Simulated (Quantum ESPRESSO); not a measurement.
# 2H-WTe2, 2 layers, AA' stacking, stepped through the field along the normal, part 3 of 4

Wanted: a table for 2H-WTe2, 2 layers, AA' stacking against the field along the normal, and what can be fitted to it.

Quantum ESPRESSO 7.5; plane-wave DFT, PBE, GBRV ultrasoft pseudopotentials.

So far. Step 2 (Relaxing cell and ions of the reference):  The last row is no step: it is a fresh SCF in the final cell with a new plane-wave basis, +2 meV from the row before.

## (5) Band structure, 0 V/Å

Bands along a path place the edges.

m0.bands.in reads:

```
&control
  prefix = 'm0.bands'
  outdir = './out'
  pseudo_dir = './pseudo'
  calculation = 'bands'
  tefield = .true.
  dipfield = .true.
/
&system
  ibrav = 0
  nat = 6
  ntyp = 2
  ecutwfc = 40
  ecutrho = 200
  occupations = 'smearing'
  smearing = 'fd'
  degauss = 0.002
  edir = 3
  emaxpos = 0.97
  eopreg = 0.04
  eamp = 0.0
  nbnd = 32
/
&electrons
  conv_thr = 1e-07
  mixing_beta = 0.4
  electron_maxstep = 120
  mixing_mode = 'local-TF'
/
ATOMIC_SPECIES
  Te  127.6000  te_pbe_v1.uspp.F.UPF
  W   183.8400  w_pbe_v1.2.uspp.F.UPF
CELL_PARAMETERS angstrom
  3.52058642800000 0.00000000000000 0.00000000000000
  -1.76029321400000 3.04891728300000 0.00000000000000
  0.00000000000000 0.00000000000000 28.16726368800000
ATOMIC_POSITIONS crystal
  Te  0.333333333300 0.666666666700 0.312494914800
  W   0.000000000000 0.000000000000 0.377381472800
  Te  0.333333333300 0.666666666700 0.442336815000
  Te  0.000000000000 0.000000000000 0.557663185000
  W   0.333333333300 0.666666666700 0.622618527200
  Te  0.000000000000 0.000000000000 0.687505085200
K_POINTS crystal_b
4
  0.0000000000 0.0000000000 0.0000000000 10
  0.5000000000 0.0000000000 0.0000000000 10
  0.3333333333 0.3333333333 0.0000000000 10
  0.0000000000 0.0000000000 0.0000000000 1
```

The run is started by

```sh
$ cp -r out/m0.scf.save out/m0.bands.save
$ cp out/m0.scf.xml out/m0.bands.xml
$ OMP_NUM_THREADS=1 mpirun -n 4 pw.x -nk 4 -in m0.bands.in > m0.bands.out
```

The log of the run:

```text
[banner, memory and clock lines left out]
Program PWSCF v.7.5 starts

          URL

     Presently no symmetry can be used with electric field

     Atomic positions and unit cell read from directory:
     ./out/m0.bands.save/

     G-vector sticks info

     bravais-lattice index     =            0
     lattice parameter (alat)  =       6.6529  a.u.
     unit-cell volume          =    2040.3370 (a.u.)^3
     number of atoms/cell      =            6
     number of atomic types    =            2
     number of electrons       =        52.00
     number of Kohn-Sham states=           32
     kinetic-energy cutoff     =      40.0000  Ry
     charge density cutoff     =     200.0000  Ry
     Exchange-correlation= SLA  PW   PBE  PBE
                           (   1   4   3   4   0   0   0)

     celldm(1)=   6.652944  celldm(2)=   0.000000  celldm(3)=   0.000000
     celldm(4)=   0.000000  celldm(5)=   0.000000  celldm(6)=   0.000000

     crystal axes: (cart. coord. in units of alat)
               a(1) = (   1.000000   0.000000   0.000000 )
               a(2) = (  -0.500000   0.866025   0.000000 )
               a(3) = (   0.000000   0.000000   8.000731 )

     reciprocal axes: (cart. coord. in units 2 pi/alat)
               b(1) = (  1.000000  0.577350 -0.000000 )
               b(2) = (  0.000000  1.154701  0.000000 )
               b(3) = (  0.000000 -0.000000  0.124989 )

     PseudoPot. # 1 for Te read from file:
     ./pseudo/te_pbe_v1.uspp.F.UPF
     Pseudo is Ultrasoft + core correction, Zval =  6.0
     Generated by new atomic code, or converted to UPF format
     Using radial grid of  891 points,  5 beta functions with:
                l(1) =   0
                l(2) =   0
                l(3) =   1
                l(4) =   1
                l(5) =   2
     Q(r) pseudized with  6 coefficients,  rinner =    1.800   1.800   1.800
                                                       1.800   1.800

     PseudoPot. # 2 for W  read from file:
     ./pseudo/w_pbe_v1.2.uspp.F.UPF
     Pseudo is Ultrasoft + core correction, Zval = 14.0
     Generated by new atomic code, or converted to UPF format
     Using radial grid of  923 points,  8 beta functions with:
                l(1) =   0
                l(2) =   0
                l(3) =   0
                l(4) =   1
                l(5) =   1
                l(6) =   2
                l(7) =   2
                l(8) =   3
     Q(r) pseudized with  6 coefficients,  rinner =    1.350   1.350   1.350
                                                       1.350   1.350   1.350
                                                       1.350

     atomic species   valence    mass     pseudopotential
     Te                6.00   127.60000     Te( 1.00)
     W                14.00   183.84000     W ( 1.00)

     No symmetry found

   Cartesian axes

     site n.     atom                  positions (alat units)
         1        Te     tau(   1) = (  -0.0000000   0.5773503   2.5001876  )
         2        W      tau(   2) = (   0.0000000   0.0000000   3.0193275  )
         3        Te     tau(   3) = (  -0.0000000   0.5773503   3.5390177  )
         4        Te     tau(   4) = (   0.0000000   0.0000000   4.4617129  )
         5        W      tau(   5) = (  -0.0000000   0.5773503   4.9814031  )
         6        Te     tau(   6) = (   0.0000000   0.0000000   5.5005430  )

     number of k points=    31  Fermi-Dirac smearing, width (Ry)=  0.0020
                       cart. coord. in units 2pi/alat
        k(    1) = (   0.0000000   0.0000000   0.0000000), wk =   0.0645161
        k(    2) = (   0.0500000   0.0288675   0.0000000), wk =   0.0645161
        k(    3) = (   0.1000000   0.0577350   0.0000000), wk =   0.0645161
        k(    4) = (   0.1500000   0.0866025   0.0000000), wk =   0.0645161
        k(    5) = (   0.2000000   0.1154701   0.0000000), wk =   0.0645161
        k(    6) = (   0.2500000   0.1443376   0.0000000), wk =   0.0645161
        k(    7) = (   0.3000000   0.1732051   0.0000000), wk =   0.0645161
        k(    8) = (   0.3500000   0.2020726   0.0000000), wk =   0.0645161
        k(    9) = (   0.4000000   0.2309401   0.0000000), wk =   0.0645161
        k(   10) = (   0.4500000   0.2598076   0.0000000), wk =   0.0645161
        k(   11) = (   0.5000000   0.2886751   0.0000000), wk =   0.0645161
        k(   12) = (   0.4833333   0.3175426   0.0000000), wk =   0.0645161
        k(   13) = (   0.4666667   0.3464102   0.0000000), wk =   0.0645161
        k(   14) = (   0.4500000   0.3752777   0.0000000), wk =   0.0645161
        k(   15) = (   0.4333333   0.4041452   0.0000000), wk =   0.0645161
        k(   16) = (   0.4166667   0.4330127   0.0000000), wk =   0.0645161
        k(   17) = (   0.4000000   0.4618802   0.0000000), wk =   0.0645161
        k(   18) = (   0.3833333   0.4907477   0.0000000), wk =   0.0645161
        k(   19) = (   0.3666667   0.5196152   0.0000000), wk =   0.0645161
        k(   20) = (   0.3500000   0.5484828   0.0000000), wk =   0.0645161
        k(   21) = (   0.3333333   0.5773503   0.0000000), wk =   0.0645161
        k(   22) = (   0.3000000   0.5196152   0.0000000), wk =   0.0645161
        k(   23) = (   0.2666667   0.4618802   0.0000000), wk =   0.0645161
        k(   24) = (   0.2333333   0.4041452   0.0000000), wk =   0.0645161
        k(   25) = (   0.2000000   0.3464102   0.0000000), wk =   0.0645161
        k(   26) = (   0.1666667   0.2886751   0.0000000), wk =   0.0645161
        k(   27) = (   0.1333333   0.2309401   0.0000000), wk =   0.0645161
        k(   28) = (   0.1000000   0.1732051   0.0000000), wk =   0.0645161
        k(   29) = (   0.0666667   0.1154701   0.0000000), wk =   0.0645161
        k(   30) = (   0.0333333   0.0577350   0.0000000), wk =   0.0645161
        k(   31) = (   0.0000000   0.0000000   0.0000000), wk =   0.0645161

     Dense  grid:    97133 G-vectors     FFT dimensions: (  30,  30, 240)

     Smooth grid:    69857 G-vectors     FFT dimensions: (  27,  27, 216)

     The potential is recalculated from file :
     ./out/m0.bands.save/charge-density

     negative rho (up, down):  1.251E-01 0.000E+00

     Adding external electric field

     Computed dipole along edir(3) :
        Dipole               -0.0000 Ry au,         -0.0000 Debye
        Dipole field         -0.0000 Ry au,

        Potential amp.        0.0000 Ry
        Total length         51.0993 bohr

     Starting wfcs are   42 randomized atomic wfcs

     Band Structure Calculation
     Davidson diagonalization with overlap
     c_bands:  1 eigenvalues not converged

     ethr =  1.92E-10,  avg # of iterations = 51.5

     End of band structure calculation

[...]
k = 0.4500 0.2598 0.0000 (  8702 PWs)   bands (ev):

   -71.1538 -71.1537 -35.4129 -35.4127 -35.3557 -35.3555 -35.3337 -35.3336
    -8.2775  -8.1607  -7.8939  -7.7962  -3.1903  -3.0076  -2.0985  -1.9921
    -1.0875  -0.6421   0.3907   0.4582   0.7942   0.9709   1.6933   1.8193
     2.2418   2.4159   4.6579   4.7022   4.7126   4.8972   5.7615   5.9079

          k = 0.5000 0.2887 0.0000 (  8722 PWs)   bands (ev):

   -71.1537 -71.1536 -35.4155 -35.4154 -35.3553 -35.3551 -35.3345 -35.3343
    -8.1800  -8.0792  -7.8359  -7.7594  -3.3176  -3.1366  -2.1831  -2.0889
    -1.0501  -0.6210   0.3617   0.4297   0.8165   0.9263   1.7653   1.8395
     2.2622   2.4460   4.6658   4.6962   4.7978   5.0217   5.6274   5.8252

          k = 0.4833 0.3175 0.0000 (  8714 PWs)   bands (ev):

   -71.1537 -71.1536 -35.4152 -35.4151 -35.3552 -35.3552 -35.3350 -35.3349
    -8.1728  -8.0727  -7.8307  -7.7547  -3.3034  -3.1232  -2.1766  -2.0862
    -1.0445  -0.6180   0.3374   0.3897   0.8175   0.9410   1.6644   1.7486
     2.2781   2.4642   4.6737   4.6858   4.8093   5.0318   5.6663   5.8487

          k = 0.4667 0.3464 0.0000 (  8726 PWs)   bands (ev):

   -71.1537 -71.1536 -35.4142 -35.4139 -35.3552 -35.3550 -35.3373 -35.3371
    -8.1515  -8.0534  -7.8153  -7.7412  -3.2612  -3.0835  -2.1574  -2.0785
    -1.0286  -0.6100   0.2677   0.2855   0.8199   0.9718   1.4051   1.5103
     2.3074   2.5008   4.6578   4.6902   4.8352   5.0570   5.7706   5.9130

          k = 0.4500 0.3753 0.0000 (  8720 PWs)   bands (ev):

   -71.1536 -71.1536 -35.4124 -35.4122 -35.3548 -35.3548 -35.3407 -35.3406
    -8.1171  -8.0225  -7.7906  -7.7196  -3.1914  -3.0184  -2.1268  -2.0675
    -1.0051  -0.6009   0.1444   0.1611   0.8203   0.9972   1.0562   1.1815
     2.3381   2.5397   4.6161   4.6867   4.8795   5.0892   5.6676   5.9480

          k = 0.4333 0.4041 0.0000 (  8706 PWs)   bands (ev):

   -71.1535 -71.1535 -35.4098 -35.4097 -35.3544 -35.3543 -35.3453 -35.3452
    -8.0713  -7.9820  -7.7580  -7.6915  -3.0953  -2.9295  -2.0876  -2.0555
    -0.9786  -0.5973  -0.0128   0.0270   0.6510   0.7958   0.8387   1.0190
     2.3743   2.5811   4.5602   4.6372   4.9473   5.1261   5.3621   5.8564

          k = 0.4167 0.4330 0.0000 (  8710 PWs)   bands (ev):

   -71.1535 -71.1534 -35.4068 -35.4067 -35.3540 -35.3540 -35.3509 -35.3508
    -8.0167  -7.9346  -7.7196  -7.6592  -2.9748  -2.8196  -2.0458  -2.0435
    -0.9569  -0.6109  -0.1719  -0.1374   0.2868   0.4112   0.8363   1.0162
     2.4223   2.6292   4.4859   4.5464   4.9412   5.1709   5.2027   5.6258

          k = 0.4000 0.4619 0.0000 (  8724 PWs)   bands (ev):

   -71.1534 -71.1534 -35.4033 -35.4032 -35.3571 -35.3570 -35.3537 -35.3536
    -7.9567  -7.8842  -7.6781  -7.6257  -2.8330  -2.6932  -2.0423  -2.0005
    -0.9509  -0.6662  -0.3618  -0.3338   0.0294   0.0681   0.8371   0.9997
     2.4855   2.6880   4.3914   4.4271   4.7686   5.2225   5.2826   5.4352

          k = 0.3833 0.4907 0.0000 (  8708 PWs)   bands (ev):

   -71.1533 -71.1533 -35.3992 -35.3991 -35.3635 -35.3633 -35.3533 -35.3532
    -7.8957  -7.8358  -7.6369  -7.5944  -2.6752  -2.5581  -2.0477  -1.9655
    -0.9755  -0.8385  -0.5627  -0.5284  -0.1513  -0.0949   0.8379   0.9711
     2.5628   2.7581   4.2811   4.2947   4.6052   5.2227   5.3612   5.4151

          k = 0.3667 0.5196 0.0000 (  8708 PWs)   bands (ev):

   -71.1533 -71.1532 -35.3950 -35.3950 -35.3697 -35.3696 -35.3529 -35.3529
    -7.8394  -7.7955  -7.5999  -7.5694  -2.5127  -2.4287  -2.0626  -1.9449
    -1.1110  -1.0563  -0.7074  -0.6579  -0.2317  -0.1547   0.8405   0.9348
     2.6457   2.8340   4.1677   4.1684   4.4885   5.1440   5.4292   5.5395

          k = 0.3500 0.5485 0.0000 (  8714 PWs)   bands (ev):

   -71.1532 -71.1532 -35.3911 -35.3911 -35.3750 -35.3750 -35.3527 -35.3527
    -7.7947  -7.7708  -7.5713  -7.5549  -2.3709  -2.3321  -2.0836  -1.9394
    -1.3360  -1.1811  -0.7741  -0.7177  -0.2412  -0.1905   0.8486   0.8973
     2.7149   2.9000   4.0730   4.0748   4.4209   5.0918   5.5209   5.6165

          k = 0.3333 0.5774 0.0000 (  8721 PWs)   bands (ev):

   -71.1532 -71.1532 -35.3891 -35.3891 -35.3776 -35.3775 -35.3528 -35.3527
    -7.7694  -7.7694  -7.5551  -7.5551  -2.3033  -2.3033  -2.0969  -1.9407
    -1.4239  -1.2404  -0.7609  -0.7609  -0.2200  -0.2199   0.8666   0.8666
     2.7430   2.9286   4.0363   4.0364   4.3996   5.0757   5.6030   5.6030

          k = 0.3000 0.5196 0.0000 (  8705 PWs)   bands (ev):

   -71.1533 -71.1533 -35.3936 -35.3935 -35.3705 -35.3704 -35.3531 -35.3530
    -7.8632  -7.8083  -7.6132  -7.5730  -2.4020  -2.4019  -2.0357  -1.9051
    -1.1510  -1.0485  -0.8282  -0.6304  -0.2858  -0.1480   0.8592   0.9480
     2.6384   2.8098   4.1560   4.1981   4.4689   5.1177   5.3101   5.5999

          k = 0.2667 0.4619 0.0000 (  8705 PWs)   bands (ev):

   -71.1535 -71.1535 -35.3964 -35.3964 -35.3597 -35.3597 -35.3542 -35.3542
    -8.1009  -7.9948  -7.7606  -7.6707  -2.4124  -2.4123  -1.8430  -1.7399
    -0.9400  -0.7849  -0.6377  -0.3905  -0.3352  -0.0612   0.9682   1.0959
     2.4601   2.5910   4.2517   4.5179   4.6302   4.9925   5.0785   5.3806

          k = 0.2333 0.4041 0.0000 (  8707 PWs)   bands (ev):

   -71.1539 -71.1539 -35.3934 -35.3934 -35.3565 -35.3564 -35.3490 -35.3488
    -8.4548  -8.3111  -7.9867  -7.8457  -2.2117  -2.1992  -1.5239  -1.4145
    -1.1166  -0.7722  -0.4265  -0.0958   0.0256   0.1692   1.1980   1.2874
     2.3537   2.4434   4.0565   4.5745   4.7803   4.8870   4.8911   5.4042

          k = 0.2000 0.3464 0.0000 (  8713 PWs)   bands (ev):

   -71.1544 -71.1544 -35.3844 -35.3843 -35.3596 -35.3596 -35.3387 -35.3387
    -8.8683  -8.7012  -8.2588  -8.0727  -1.9397  -1.7918  -1.4407  -1.1078
    -0.9471  -0.8029  -0.3261   0.0827   0.6003   0.6269   1.4801   1.4903
     2.3006   2.3716   3.8715   4.3335   4.7798   4.8752   4.9282   5.4292

          k = 0.1667 0.2887 0.0000 (  8717 PWs)   bands (ev):

   -71.1551 -71.1550 -35.3703 -35.3703 -35.3632 -35.3631 -35.3299 -35.3299
    -9.2864  -9.1062  -8.5405  -8.3179  -2.1132  -1.4405  -1.1744  -1.1168
    -0.5573  -0.2986  -0.0119   0.3212   1.0836   1.0960   1.6350   1.7674
     2.1999   2.2784   3.9461   4.3587   4.7364   4.8695   4.9334   5.3919

          k = 0.1333 0.2309 0.0000 (  8705 PWs)   bands (ev):

   -71.1557 -71.1557 -35.3669 -35.3668 -35.3535 -35.3534 -35.3224 -35.3222
    -9.6683  -9.4818  -8.8023  -8.5516  -2.4813  -1.7571  -0.5986  -0.5465
    -0.3281   0.2282   0.5595   0.7068   1.3795   1.3834   1.7384   1.9537
     2.0958   2.2497   4.2637   4.6157   4.8427   4.9303   5.0634   5.3285

          k = 0.1000 0.1732 0.0000 (  8755 PWs)   bands (ev):

   -71.1564 -71.1563 -35.3706 -35.3704 -35.3368 -35.3368 -35.3166 -35.3165
    -9.9871  -9.7979  -9.0231  -8.7519  -2.8226  -2.0850  -0.1663   0.0139
     0.0499   0.6318   1.1552   1.2206   1.3644   1.3770   1.8069   2.0191
     2.1102   2.4785   4.7170   4.9373   5.0335   5.2614   5.2974   5.4507

          k = 0.0667 0.1155 0.0000 (  8763 PWs)   bands (ev):

   -71.1569 -71.1568 -35.3736 -35.3733 -35.3223 -35.3222 -35.3123 -35.3122
   -10.2255 -10.0353  -9.1892  -8.9039  -3.0883  -2.3453  -0.0380   0.5529
     0.5740   0.9735   1.2220   1.2343   1.6264   1.6655   1.8776   2.0289
     2.1333   2.7356   5.2908   5.3528   5.3626   5.4573   5.6786   5.8609

          k = 0.0333 0.0577 0.0000 (  8771 PWs)   bands (ev):

   -71.1572 -71.1572 -35.3755 -35.3753 -35.3124 -35.3123 -35.3097 -35.3097
   -10.3724 -10.1822  -9.2919  -8.9984  -3.2553  -2.5107   0.0415   0.9321
     0.9446   1.1113   1.1214   1.2467   1.8938   1.9245   1.9564   1.9995
     2.1140   2.8678   5.7070   5.7593   5.8633   5.8671   5.9606   6.0293

          k = 0.0000 0.0000 0.0000 (  8723 PWs)   bands (ev):

   -71.1573 -71.1573 -35.3759 -35.3758 -35.3087 -35.3087 -35.3086 -35.3086
   -10.4221 -10.2319  -9.3266  -9.0305  -3.3123  -2.5673   0.0681   1.0710
     1.0710   1.0805   1.0805   1.3620   1.9758   1.9758   2.0050   2.0050
     2.0877   2.8970   5.8790   5.8790   5.9701   5.9701   6.1243   6.1243

     XML data file, pseudopotentials, collected wavefunctions

                                        0.00s GPU  (     476 calls)
```

It took 56 s on 4 MPI ranks of Arm Neoverse V1, shared host; peak memory 0.47 GiB.

This step gave:

| Property | Result |
| --- | --- |
| conduction bottom, on the run's zero | 3.871 eV |
| gap by band count | 0.9429 eV |

Band numbers count within the set of bands kept for display. The electronic bands at the labelled points (eV, zero at the highest filled level of the SCF mesh; v1 is the highest filled band, c1 the lowest empty one):

| point | v4 | v3 | v2 | v1 | c1 | c2 | c3 | c4 |
| --- | --- | --- | --- | --- | --- | --- | --- | --- |
| Γ | -0.92 | -0.92 | -0.84 | -0.03 | 2.95 | 2.95 | 3.04 | 3.04 |
| halfway | -1.22 | -1.17 | -1.06 | -0.95 | 1.36 | 1.68 | 2.03 | 2.23 |
| M | -1.16 | -1.09 | -0.67 | -0.48 | 1.74 | 1.77 | 1.87 | 2.09 |
| halfway | -2.09 | -1.91 | -0.51 | -0.30 | 1.56 | 1.62 | 2.01 | 2.24 |
| K | -2.06 | -2.06 | -0.19 | 0.00 | 1.11 | 1.11 | 1.47 | 2.15 |
| halfway | -1.29 | -1.16 | -0.73 | -0.65 | 1.02 | 1.43 | 1.81 | 1.94 |
| Γ | -0.92 | -0.92 | -0.84 | -0.03 | 2.95 | 2.95 | 3.04 | 3.04 |

Along this path the valence top lies at K and the conduction bottom between K and Γ. The valence levels at K and Γ lie only 0.03 eV apart, so strain, functional or spin-orbit coupling can change their order; in real monolayers of this family spin-orbit coupling lifts K.

## (6) SCF with pw.x, 0.05 V/Å

m1.scf.in reads:

```
&control
  prefix = 'm1.scf'
  outdir = './out'
  pseudo_dir = './pseudo'
  calculation = 'scf'
  tprnfor = .true.
  tefield = .true.
  dipfield = .true.
/
&system
  ibrav = 0
  nat = 6
  ntyp = 2
  ecutwfc = 40
  ecutrho = 200
  occupations = 'smearing'
  smearing = 'fd'
  degauss = 0.002
  edir = 3
  emaxpos = 0.97
  eopreg = 0.04
  eamp = 0.00097235
  nbnd = 32
/
&electrons
  conv_thr = 1e-09
  mixing_beta = 0.4
  electron_maxstep = 120
  mixing_mode = 'plain'
  startingpot = 'file'
/
ATOMIC_SPECIES
  Te  127.6000  te_pbe_v1.uspp.F.UPF
  W   183.8400  w_pbe_v1.2.uspp.F.UPF
CELL_PARAMETERS angstrom
  3.52058642800000 0.00000000000000 0.00000000000000
  -1.76029321400000 3.04891728300000 0.00000000000000
  0.00000000000000 0.00000000000000 28.16726368800000
ATOMIC_POSITIONS crystal
  Te  0.333333333300 0.666666666700 0.312494914800
  W   0.000000000000 0.000000000000 0.377381472800
  Te  0.333333333300 0.666666666700 0.442336815000
  Te  0.000000000000 0.000000000000 0.557663185000
  W   0.333333333300 0.666666666700 0.622618527200
  Te  0.000000000000 0.000000000000 0.687505085200
K_POINTS automatic
  12 12 1 0 0 0
```

The run is started by

```sh
$ cp -r out/m0.scf.save out/m1.scf.save
$ OMP_NUM_THREADS=1 mpirun -n 4 pw.x -nk 4 -in m1.scf.in > m1.scf.out
```

The log of the run:

```text
[banner, memory and clock lines left out]
Program PWSCF v.7.5 starts
[...]
number of electrons       =        52.00
     number of Kohn-Sham states=           32
     kinetic-energy cutoff     =      40.0000  Ry
     charge density cutoff     =     200.0000  Ry
[...]
number of k points=    74  Fermi-Dirac smearing, width (Ry)=  0.0020
[...]
Dense  grid:    97133 G-vectors     FFT dimensions: (  30,  30, 240)
[...]
The initial density is read from file :
[...]
negative rho (up, down):  1.251E-01 0.000E+00
[...]
Starting wfcs are   42 randomized atomic wfcs
[...]
negative rho (up, down):  1.252E-01 0.000E+00
[...]
estimated scf accuracy    <       0.01121720 Ry
[...]
negative rho (up, down):  1.252E-01 0.000E+00
[...]
estimated scf accuracy    <       0.34159400 Ry
[...]
negative rho (up, down):  1.252E-01 0.000E+00
[...]
estimated scf accuracy    <       0.00142148 Ry
[...]
negative rho (up, down):  1.252E-01 0.000E+00
[...]
estimated scf accuracy    <       0.00017898 Ry
[...]
negative rho (up, down):  1.252E-01 0.000E+00
[...]
estimated scf accuracy    <       0.00006817 Ry
[...]
negative rho (up, down):  1.252E-01 0.000E+00
[...]
estimated scf accuracy    <       0.00003126 Ry
[...]
negative rho (up, down):  1.251E-01 0.000E+00
[...]
estimated scf accuracy    <       0.00000870 Ry
[...]
negative rho (up, down):  1.251E-01 0.000E+00
[...]
estimated scf accuracy    <       0.00000254 Ry
[...]
negative rho (up, down):  1.251E-01 0.000E+00
[...]
estimated scf accuracy    <       0.00000050 Ry
[...]
negative rho (up, down):  1.251E-01 0.000E+00
[...]
estimated scf accuracy    <       0.00000019 Ry
[...]
negative rho (up, down):  1.251E-01 0.000E+00
[...]
estimated scf accuracy    <       0.00000004 Ry
[...]
negative rho (up, down):  1.251E-01 0.000E+00
[...]
estimated scf accuracy    <          2.9E-09 Ry
[...]
negative rho (up, down):  1.251E-01 0.000E+00
[...]
estimated scf accuracy    <          2.3E-09 Ry
[...]
negative rho (up, down):  1.251E-01 0.000E+00
[...]
Computed dipole along edir(3) :
        Dipole                0.0710 Ry au,          0.1804 Debye
        Dipole field          0.0004 Ry au,
        E field amplitude [Ha a.u.]:  9.7235E-04
        Potential amp.        0.0547 Ry
        Total length         51.0993 bohr
[...]
the Fermi energy is     3.4162 ev
!    total energy              =    -424.27906684 Ry
     estimated scf accuracy    <          4.0E-10 Ry
     smearing contrib. (-TS)   =      -0.00000000 Ry
     internal energy E=F+TS    =    -424.27906684 Ry
[...]
one-electron contribution =   -2480.17465711 Ry
     hartree contribution      =    1245.45862597 Ry
     xc contribution           =    -140.40752516 Ry
     ewald contribution        =     950.84459647 Ry
     electric field correction =      -0.00010701 Ry
     convergence has been achieved in  14 iterations
     negative rho (up, down):  1.251E-01 0.000E+00
[...]
Total force =     0.008763     Total SCF correction =     0.000122
[...]
```

Wall time 3.2 min (4 MPI ranks); peak memory 1.1 GiB; 13 min of CPU time.

Numbers from this step:

```
free energy                          : -5772.6108 eV
Fermi energy                         : 3.416 eV
dipole along the normal              : 0.03756 e·Å
valence top, on the run's zero       : 2.937 eV
conduction bottom, on the run's zero : 3.948 eV
gap by band count                    : 1.011 eV
```

(Continued in part 4 of 4.)

[Logs are printed without paths, hosts, clocks, repeated set-up lines and the standing remarks that a program may print on its own settings, such as how far it seeks lower states.]

[Hosts, paths, dates, database ids (printed as entryN), source tags and the programs' standing remarks are cut or masked in the printed files.]

[Maps of the electrostatic potential energy from the unnamed code leave out the sawtooth potential of an applied field or a dipole correction, so their vacuum need not be flat; planar profiles and work functions include it.]
